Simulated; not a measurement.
# Simulated STM of butadiene on Mg(0001), bridge site, part 3 of 4

Wanted: filled- and empty-state images of butadiene on Mg(0001), bridge site.

Plane-wave DFT, r2SCAN-D4, built-in PAW (the session's first sound run).

So far, work function, upper face (eV): step 2 (relaxing the slab) 3.41.

## (3) Images and spectra (continued)

Level of this step: plane-wave DFT, r2SCAN-D4, built-in PAW; Tersoff-Hamann images.

Tip height over the top atom over a1 and a2. Constant current at the density 1.652e-06 e/Å^3, sample bias -1.5 V.

Ten even steps from '_' (2.92 Å) to '@' (4.03 Å):
```
@@@@@@@@@@@@@@@@@@@@@@@@%%##**==--..__..::==**##%%%%@@
@@@@@@@@@@@@@@@@@@@@@@@@%%##**++--::..__..--++**##%%%%
%%%%%%%%%%@@@@@@@@@@@@%%%%##**++--::..__..::--++**##%%
##########%%%%%%%%%%%%%%####**++--::..____..::--++**##
************##############**++==--::..______..::--++++
==++++++++++++++**********++++==--::..________..::--==
----====------======++++++====--::::....__________..::
..::::::::::::::::------------::::......____________..
______....______......::::::::::........______________
______________________..................______________
____________________________............______________
________________________________........______________
__________________________________......______________
__________________________________......______________
__________________________________......______________
________________________________............__________
________________________________................______
..______________________________............::::......
::::..............________________......::::::------::
==----------------::..____________....::::----========
++++++++==++++++====--::..________....::--====++++****
####**************++==--::..______....--==++++****####
%%%%%%##############**++==::..____....--==++**####%%%%
@@@@@@%%%%%%%%%%%%%%##**++==::..____..--==++**##%%%%%%
@@@@@@@@@@@@@@@@@@%%%%##**++--::..__..::==++####%%@@@@
@@@@@@@@@@@@@@@@@@@@@@%%##**++--..__..::==++**##%%@@@@
@@@@@@@@@@@@@@@@@@@@@@%%%%##++==::..__..--++**##%%@@@@
```
Columns: a1 from 0 to 0.975; rows upwards: a2 from 0 to 0.975.

Density over a1 and a2. Constant height 3.5 Å over the top atom, sample bias +0.7 V.

Ten even steps from '_' (0.37 × 1e-6 e/Å³) to '@' (8.74 × 1e-6 e/Å³):
```
##++++++******++++**##%%%%##**==--::::::--==**%%@@@@%%
##**====++****++====++**####**==--::::::::--++##%%@@%%
##**==----==++++==--====++++++==--::....::::==++##%%%%
##**==--::----==----------====----::......::::==++**##
++++==--::::::::::::::::::::::::::::..........::--==++
====--::................................__......::----
::::::::..________....____............________....::::
..........________________________________________....
........______________________________________________
______________________________________________________
______________________________________________________
______________________________________________________
______________________________________________________
______________________________________________________
______________________________________________________
______________________________________________________
______________________________________________________
______________..______________________________________
__________............________________________________
________....::::::::......______________..____________
............::--------::....______....................
::::::....::--==++++==--::::............::::::::....::
--------::::--++**##**++==--::........::::------::::::
--======------++##%%%%##**==--::....::::--========----
====++++++====++**%%@@@@##++==::::..::::--++******++==
++==++****++++++**%%@@@@@@##++--::::::::--++**####**++
**++++******++++++**%%@@@@##**==--::::::--==**%%@@%%##
```
Columns: a1 from 0 to 0.975; rows upwards: a2 from 0 to 0.975.

Table of local density of states 4 A over the top atom by energy, zero at the Fermi level; values in e/(Å³ eV):

| energy (eV) | mean over the cell | over C (atom 28) | over H (atom 32) |
| --- | --- | --- | --- |
| -1.90 | 1.6e-7 | 5.3e-7 | 3.6e-7 |
| -1.70 | 1.3e-7 | 4.5e-7 | 3.4e-7 |
| -1.50 | 1.3e-7 | 4.4e-7 | 3.2e-7 |
| -1.30 | 1.6e-7 | 5.5e-7 | 4.1e-7 |
| -1.10 | 4.0e-8 | 1.5e-7 | 1.4e-7 |
| -0.90 | 2.5e-7 | 6.2e-7 | 4.8e-7 |
| -0.70 | 5.2e-7 | 1.1e-6 | 7.8e-7 |
| -0.50 | 4.2e-7 | 7.9e-7 | 5.4e-7 |
| -0.30 | 4.8e-7 | 1.1e-6 | 1.1e-6 |
| -0.10 | 6.3e-7 | 1.3e-6 | 1.2e-6 |
| 0.10 | 5.6e-7 | 1.3e-6 | 1.2e-6 |
| 0.30 | 7.0e-7 | 1.4e-6 | 1.6e-6 |
| 0.50 | 7.8e-7 | 1.6e-6 | 1.5e-6 |
| 0.70 | 3.8e-6 | 7.8e-6 | 1.5e-5 |
| 0.90 | 7.7e-6 | 1.9e-5 | 3.4e-5 |
| 1.10 | 8.8e-6 | 1.9e-5 | 3.5e-5 |
| 1.30 | 3.3e-6 | 7.8e-6 | 1.3e-5 |
| 1.50 | 5.8e-6 | 1.0e-5 | 2.0e-5 |
| 1.70 | 3.2e-6 | 3.9e-6 | 7.9e-6 |
| 1.90 | 6.7e-6 | 6.6e-6 | 8.5e-6 |

States from 0 to 1.5 eV. The planar mean of the window's density by height over the top atom:

| height over the top atom (Å) | planar mean of the window's density (e/Å³) |
| --- | --- |
| 1.50 | 0.00139 |
| 1.75 | 7.5e-4 |
| 2.00 | 4.1e-4 |
| 2.25 | 2.3e-4 |
| 2.50 | 1.3e-4 |
| 2.75 | 7.4e-5 |
| 3.00 | 4.3e-5 |
| 3.25 | 2.6e-5 |
| 3.50 | 1.5e-5 |
| 3.75 | 9.3e-6 |
| 4.00 | 5.6e-6 |
| 4.25 | 3.5e-6 |
| 4.50 | 2.2e-6 |
| 4.75 | 1.3e-6 |
| 5.00 | 8.4e-7 |
| 5.25 | 5.3e-7 |
| 5.50 | 3.4e-7 |
| 5.75 | 2.1e-7 |
| 6.00 | 1.3e-7 |
| 6.25 | 8.4e-8 |
| 6.50 | 5.2e-8 |
| 6.75 | 3.2e-8 |

Projected DOS per atom over height of the atomic layer and energy from the Fermi level. Layers: Mg9 Mg9 Mg9 H6C4 from below.

Ten even steps from '0' (0.010 states/eV) to '9' (0.357 states/eV), each cell a mean:
```
1114
0003
2021
2321
1111
3231
3332
5455
3031
2220
2320
5550
6860
7470
7870
9690
9980
7565
6664
7370
6650
7670
```
Columns: height of the atomic layer (Å) from 8.5 to 16.8 (not evenly spaced); rows upwards: energy from the Fermi level (eV) from -4.97 to 3.92.

Band density in the cb plane at fractional x = 0.000, with atoms of Mg and C and H within 0.2 Å of it.

Ten steps, logarithmic in the rise over the least value, from '0' (0.00 × 1e-3 Å⁻³) to '9' (8.43 × 1e-3 Å⁻³), each cell a mean:
```
67899999998767766656798975310000000000000000
67889999998876777766787875310000000000000000
78888888888877888765555554210000000000000000
88888888888778888765422332100000000000000000
88888888888878888765420111000000000000000000
78888999988877788765431000000000000000000000
67899999998866678765432100000000000000000000
67899999999868867765432100000000000000000000
67899999999867767765432100000000000000000000
67889999998876778765432100000000000000000000
78888888888888888765432100000000000000000000
88888888888888888765432100000000000000000000
78888888888888888765432100000000000000000000
77889999998877787765432100000000000000000000
67899999998866677765432100000000000000000000
67899999999768867765432100000000000000000000
67899999998767767765421000000000000000000000
67889999998776778765321000000000000000000000
78888888888778888765321110000000000000000000
88888888888778888764333322100000000000000000
88888888888778888754344443210000000000000000
77888999988777887653454443210000000000000000
67889999998766667642453454210000000000000000
67899999998767876644674664310000000000000000
```
Columns run along c (16.0 Å, from fractional 0.35 to 0.99 of the cell), rows up along b (9.6 Å). Atoms in or near the plane, at fractional coordinates: Mg at (0.55, 0.00), Mg at (0.54, 0.33), Mg at (0.55, 0.67), C at (0.67, 0.97), H at (0.67, 0.17).

Band density in the cb plane at fractional x = 0.000, with atoms of Mg and C and H within 0.2 Å of it.

Ten steps, logarithmic in the rise over the least value, from '0' (0.00 × 1e-2 Å⁻³) to '9' (2.20 × 1e-2 Å⁻³), each cell a mean:
```
87787688999999886687776579998642100000000000
88877788999999887778887668888642100000000000
88988888889998888889987655566431000000000000
88998888888888888899987653233321000000000000
89998888888888888899987653111100000000000000
88888888999999888788987654210000000000000000
88777789999999987677888754310000000000000000
88798689999999987797788754321000000000000000
88787689999999987787888754321000000000000000
89877789999999988778888754321000000000000000
89998889999899988889988754321000000000000000
89998888888888888899987754321000000000000000
89998888888889988899987754321000000000000000
89988888999999988888988754321000000000000000
88777789999999987777888754321000000000000000
87788689999999986897888754321000000000000000
87787688999999986787887654210000000000000000
88877788999999987778987653210000000000000000
88888888888999888899987643211100000000000000
88998888888888888899987543443211000000000000
88998888888888888899987544544421000000000000
88888888899998887888886445555432100000000000
88776788999999887677775345545532100000000000
87798688999999886798665457667542100000000000
```
Columns run along c (16.0 Å, from fractional 0.29 to 0.93 of the cell), rows up along b (9.6 Å). Atoms in or near the plane, at fractional coordinates: Mg at (0.34, 0.00), Mg at (0.34, 0.33), Mg at (0.34, 0.67), Mg at (0.55, 0.00), Mg at (0.54, 0.33), Mg at (0.55, 0.67), C at (0.67, 0.97), H at (0.67, 0.17).

Band density in the cb plane at fractional x = 0.000, with atoms of Mg and C and H within 0.2 Å of it.

Ten steps, logarithmic in the rise over the least value, from '0' (0.00 × 1e-2 Å⁻³) to '9' (4.28 × 1e-2 Å⁻³), each cell a mean:
```
77899999998877877655898985320000000000000000
78899999998887888766787875310000000000000000
88889999988889998865555654210000000000000000
98888888888899999875422332100000000000000000
98889988888899999875420010000000000000000000
88899999998888999876431000000000000000000000
78899999999877788876432100000000000000000000
77899999999878978876532100000000000000000000
77899999999878878876532100000000000000000000
78899999999887888876532100000000000000000000
88899999999889999876532100000000000000000000
98888888898899999876532100000000000000000000
98888888999899999876532100000000000000000000
88899999999888898876532100000000000000000000
78899999999877788876432100000000000000000000
77899999999879978876432100000000000000000000
77899999999878878876431000000000000000000000
78899999998888888875421000000000000000000000
88889999988889998865321110000000000000000000
98888888888899998765334322100000000000000000
98889988888899998764444443210000000000000000
88899999988888988753454554210000000000000000
77899999998877777643563554310000000000000000
77899999998878976644675775320000000000000000
```
Columns run along c (16.0 Å, from fractional 0.35 to 0.99 of the cell), rows up along b (9.6 Å). Atoms in or near the plane, at fractional coordinates: Mg at (0.55, 0.00), Mg at (0.54, 0.33), Mg at (0.55, 0.67), C at (0.67, 0.97), H at (0.67, 0.17).

By hand: a state at energy E under a flat barrier decays with κ = 0.512 √(barrier in eV) Å⁻¹. For the window at +0.2 V the mean barrier is 3.43 − (+0.10) = 3.33 eV, so κ = 0.93 Å⁻¹ for states at the zone centre; the fit gives 1.08 Å⁻¹. It is larger, as for states with momentum along the surface, which decay faster.

Over the biases and setpoints the corrugation runs from 1.1 to 2.1 Å.

## (4) Another functional: hamiltonian.xc = "rpbe"

This step: plane-wave DFT, RPBE, built-in PAW; Tersoff-Hamann images, but for the change named below.

The geometry is kept and the functional is RPBE; other changes against the main runs: but for the change named below files and no dispersion term, which doesn't act on the electrons.

Contents of input.yaml:

```yaml
crystal:
  lattice:
    - [9.63, 0.0, 0.0]
    - [4.815, 8.3398246384, 0.0]
    - [0.0, 0.0, 25.11304]
  atoms:
    - { symbol: Mg, position: [0.0, 0.0, 0.338469576] }
    - { symbol: Mg, position: [0.0, 0.33333333, 0.338469576] }
    - { symbol: Mg, position: [0.0, 0.66666667, 0.338469576] }
    - { symbol: Mg, position: [0.33333333, 0.0, 0.338469576] }
    - { symbol: Mg, position: [0.33333333, 0.33333333, 0.338469576] }
    - { symbol: Mg, position: [0.33333333, 0.66666667, 0.338469576] }
    - { symbol: Mg, position: [0.66666667, 0.0, 0.338469576] }
    - { symbol: Mg, position: [0.66666667, 0.33333333, 0.338469576] }
    - { symbol: Mg, position: [0.66666667, 0.66666667, 0.338469576] }
    - { symbol: Mg, position: [0.2234018767, 0.2206540779, 0.4423989592] }
    - { symbol: Mg, position: [0.2216948284, 0.5555071976, 0.4418638158] }
    - { symbol: Mg, position: [0.2212233318, 0.8909299573, 0.443500793] }
    - { symbol: Mg, position: [0.5554435544, 0.222322211, 0.4420768486] }
    - { symbol: Mg, position: [0.5563971032, 0.5553299944, 0.4419025116] }
    - { symbol: Mg, position: [0.5541484736, 0.8893485809, 0.4425918412] }
    - { symbol: Mg, position: [0.8892372457, 0.2205532531, 0.4423943799] }
    - { symbol: Mg, position: [0.8884735953, 0.556414226, 0.4420393933] }
    - { symbol: Mg, position: [0.8896741808, 0.8893802689, 0.4425077059] }
    - { symbol: Mg, position: [-0.0014366782, -0.0003396485, 0.5492389926] }
    - { symbol: Mg, position: [-0.0010666237, 0.3349797961, 0.5442174393] }
    - { symbol: Mg, position: [5.24221e-05, 0.6661495234, 0.5460446666] }
    - { symbol: Mg, position: [0.3345688692, 0.000353588, 0.5492341162] }
    - { symbol: Mg, position: [0.3329172235, 0.3339301437, 0.546010562] }
    - { symbol: Mg, position: [0.3347412738, 0.6643500689, 0.5443912401] }
    - { symbol: Mg, position: [0.6668178258, -0.0004360144, 0.5452412271] }
    - { symbol: Mg, position: [0.6662514445, 0.334034074, 0.5460869697] }
    - { symbol: Mg, position: [0.6671827338, 0.6661178229, 0.5461731381] }
    - { symbol: C, position: [0.3426415999, 0.0266305305, 0.6705230116] }
    - { symbol: C, position: [0.2525873375, 0.9555332896, 0.6704078696] }
    - { symbol: C, position: [0.0799205497, 0.0413051011, 0.6702762405] }
    - { symbol: C, position: [-0.0101858727, 0.9702586793, 0.6701634815] }
    - { symbol: H, position: [0.4721444233, -0.0426711923, 0.6717872845] }
    - { symbol: H, position: [0.2879319249, 0.15600442, 0.6716256228] }
    - { symbol: H, position: [0.311523017, 0.8253790136, 0.6700300156] }
    - { symbol: H, position: [1.0209972794, 0.1714623961, 0.6698672342] }
    - { symbol: H, position: [0.0444493703, 0.8408935385, 0.6713325897] }
    - { symbol: H, position: [0.8602924596, 1.039620735, 0.6712377574] }
kpoints:
  mp_grid: { grid: [6, 6, 1] }
hamiltonian:
  xc: rpbe
scf:
  occupations: { method: fermi_dirac, width: 0.05 }
  convergence: { dr2_threshold: 1.0e-09 }
  n_extra_bands: 65
efield:
  axis: 3
  dipole_correction: true
  ramp_position: 0.97
  ramp_width: 0.06
output:
  band_densities: [{ e_range: [-0.7, 0] }, { e_range: [0, 0.7] }]
  write_potential: true
  write_density: true
  volumetric_format: npy
basis:
  ecutwfc: "600 eV"
```

The run is started by

```bash
> dft run input.yaml --threads 4 --pin off --max-ram 12288MiB --backend cpu --events-out ev --progress --plain --runs-dir out
```

Numbers of over 12 decimals in the logs are rounded to 6 here.

Output:

```text
[...]
Crystal: 37 atoms, lattice volume = 2016.891 Å³
Basis set: ecut = 600 eV, 67415 PW (Γ)
Bands: 211, of which v1, the nominal top of the filled ones, is band 146 counted from 1 (145 counted from 0)
Symmetry: 1 space group operations
[...]
k-points: 20 of 36 (time reversal used)
[...]
SCF iter   1: F=—  HF=-53118.725413 eV  |F-HF|=—  |Δ(HF+E_count)|=         —  Δρ=2.28e-3  dr2=2.85e-1  ethr=1.77e-3  p=-0.080 e·Å  D=-7.14e-3 V/Å  ΔV_dip=0.18 eV  dr2_dipole=4.76e-2  V_vac-E_F(+/−)=3.89/3.71 eV  ⟨swp⟩=9.8  Hψ=20254  notcnv=0  defer=487
[...]
SCF iter  10: F=-53118.663584 eV  HF=-53118.663584 eV  |F-HF|=9.90e-10  |Δ(HF+E_count)|=   1.23e-8  Δρ=1.71e-7  dr2=9.67e-10  ethr=1.00e-12  p=0.173 e·Å  D=1.55e-2 V/Å  ΔV_dip=-0.39 eV  dr2_dipole=1.80e-12  V_vac-E_F(+/−)=3.34/3.72 eV  ⟨swp⟩=21.1  Hψ=23153  notcnv=0
SCF 1 converged in 10 iterations: F = -53118.663584 eV  dr2 = 9.67e-10
[...]
SCF converged after 10 iterations
Free energy (F): -53118.663584 eV
[...]
Internal energy: -53118.531069 eV  (E = F + TS)
E sigma→0 (E₀):  -53118.597327 eV
Entropy (-TS):   -0.132515 eV (-3.581 meV/atom)
Fermi energy:    -0.349865 eV
Dipole field:    D = 0.015492 V/Å  (p = 0.172671 e·Å, saw-weighted, corrected)
Work function:   Φ+ = 3.3357 eV   Φ− = 3.7247 eV
[...]
--- Band table (eV; the first three rows and the last of 20) ---
  k-point 0: bands = [... 142 lower, -0.5416, -0.5228, -0.5187, -0.3638, -0.3561, 0.2243, 0.3100, 0.4349, ... 61 higher]
  k-point 1: bands = [... 142 lower, -0.6487, -0.4311, -0.4280, -0.2914, -0.2794, 0.1695, 0.4140, 0.5028, ... 61 higher]
  k-point 2: bands = [... 142 lower, -0.9130, -0.5025, -0.4590, -0.3134, -0.3000, -0.2444, 0.3027, 0.4143, ... 61 higher]
  k-point 19: bands = [... 142 lower, -0.6610, -0.5811, -0.3745, -0.2377, -0.2097, -0.1978, -0.1931, 0.2624, ... 61 higher]
--- Band densities, each state counted as filled ---
  window                                       electrons  max residual (eV)  cut levels
  e_range: [-0.7, 0]                            9.500000             3.2e-6           0
  e_range: [0, 0.7]                             8.388889             3.6e-4           0
```

The job ended after 10 min (4 threads of Arm Neoverse V2, shared host; peak memory 10 GiB; 40 min of CPU time).

Numbers from this step:

```yaml
energy_at_zero_smearing: -53118.5973 eV
work_function_upper_face: 3.336 eV
work_function_lower_face: 3.725 eV
dipole_along_the_normal: 0.1727 e·Å
decay_constant_at_minus_0p7_v: 1.064 Å⁻¹
decay_constant_at_plus_0p7_v: 1.007 Å⁻¹
step_between_the_vacuum_levels: -0.3890 eV
```

Tip height over the top atom over a1 and a2. Constant current at the density 1.974e-06 e/Å^3, sample bias -0.7 V.

Ten even steps from '0' (3.00 Å) to '9' (4.03 Å):
```
899999999988776532223467788
888999999988776542222356778
788888999888776543212245677
777777888887766543211234566
566666777777665433211112345
444445556666554432211111234
333333344454443332111001122
122221222333333222111000011
011110001122222211110000000
000000000011111111110000000
000000000000011111100000000
000000000000000000000000000
000000000000000000000000000
000000000000000000000000000
000000000000000000000000000
000000000000000000111100000
000000000000000001111111100
100000000000000011111122211
221111111110000011122223332
433333332211100011222334444
555444444432111111223445555
776665555543221111234456667
888777776665432111234566777
888888887776543212234567788
999999888887654322234567888
999999999888765322234567889
999999999988775432223567888
```
Columns: a1 from 0 to 0.975; rows upwards: a2 from 0 to 0.975.

Tip height over the top atom over a1 and a2. Constant current at the density 4.807e-06 e/Å^3, sample bias +0.7 V.

Values in Å, 12 rows by 16 columns, each cell a mean:
```
3.93 3.77 3.72 3.75 3.73 3.79 3.94 4.01 3.97 3.82 3.62 3.60 3.77 3.97 4.06 4.04
3.95 3.79 3.59 3.56 3.59 3.58 3.63 3.75 3.79 3.73 3.56 3.44 3.52 3.75 3.92 3.99
3.78 3.70 3.48 3.22 3.23 3.28 3.26 3.31 3.41 3.44 3.35 3.22 3.18 3.36 3.59 3.74
3.41 3.42 3.30 2.98 2.73 2.76 2.82 2.83 2.92 3.01 3.02 2.95 2.88 2.93 3.10 3.30
2.92 2.99 2.97 2.83 2.62 2.50 2.50 2.54 2.60 2.67 2.71 2.71 2.68 2.67 2.72 2.81
2.66 2.72 2.75 2.72 2.65 2.57 2.53 2.52 2.54 2.58 2.60 2.60 2.59 2.57 2.58 2.61
2.58 2.68 2.77 2.80 2.76 2.69 2.62 2.59 2.59 2.60 2.62 2.60 2.57 2.53 2.51 2.52
2.51 2.68 2.93 3.10 3.11 3.02 2.86 2.74 2.70 2.72 2.75 2.75 2.70 2.61 2.56 2.51
2.87 2.84 3.10 3.42 3.55 3.53 3.38 3.15 2.98 2.95 3.03 3.10 3.08 2.98 2.92 2.93
3.37 3.33 3.32 3.57 3.79 3.87 3.81 3.63 3.39 3.24 3.31 3.44 3.52 3.48 3.38 3.35
3.62 3.64 3.61 3.65 3.85 4.00 4.04 3.95 3.76 3.53 3.49 3.64 3.79 3.84 3.78 3.66
3.80 3.74 3.76 3.74 3.79 3.95 4.07 4.07 3.95 3.75 3.60 3.67 3.86 4.00 4.01 3.93
```
Columns: a1 from 0 to 0.975; rows upwards: a2 from 0 to 0.975.

The work function comes to 3.34 eV, -0.09 eV from the first level.

[end of part 3 of 4]

[Logs are printed without paths, hosts, clocks, repeated set-up lines and the standing remarks that a program may print on its own settings, such as how far it seeks lower states.]

[Hosts, paths, dates, database ids (printed as entryN), source tags and the programs' standing remarks are cut or masked in the printed files.]
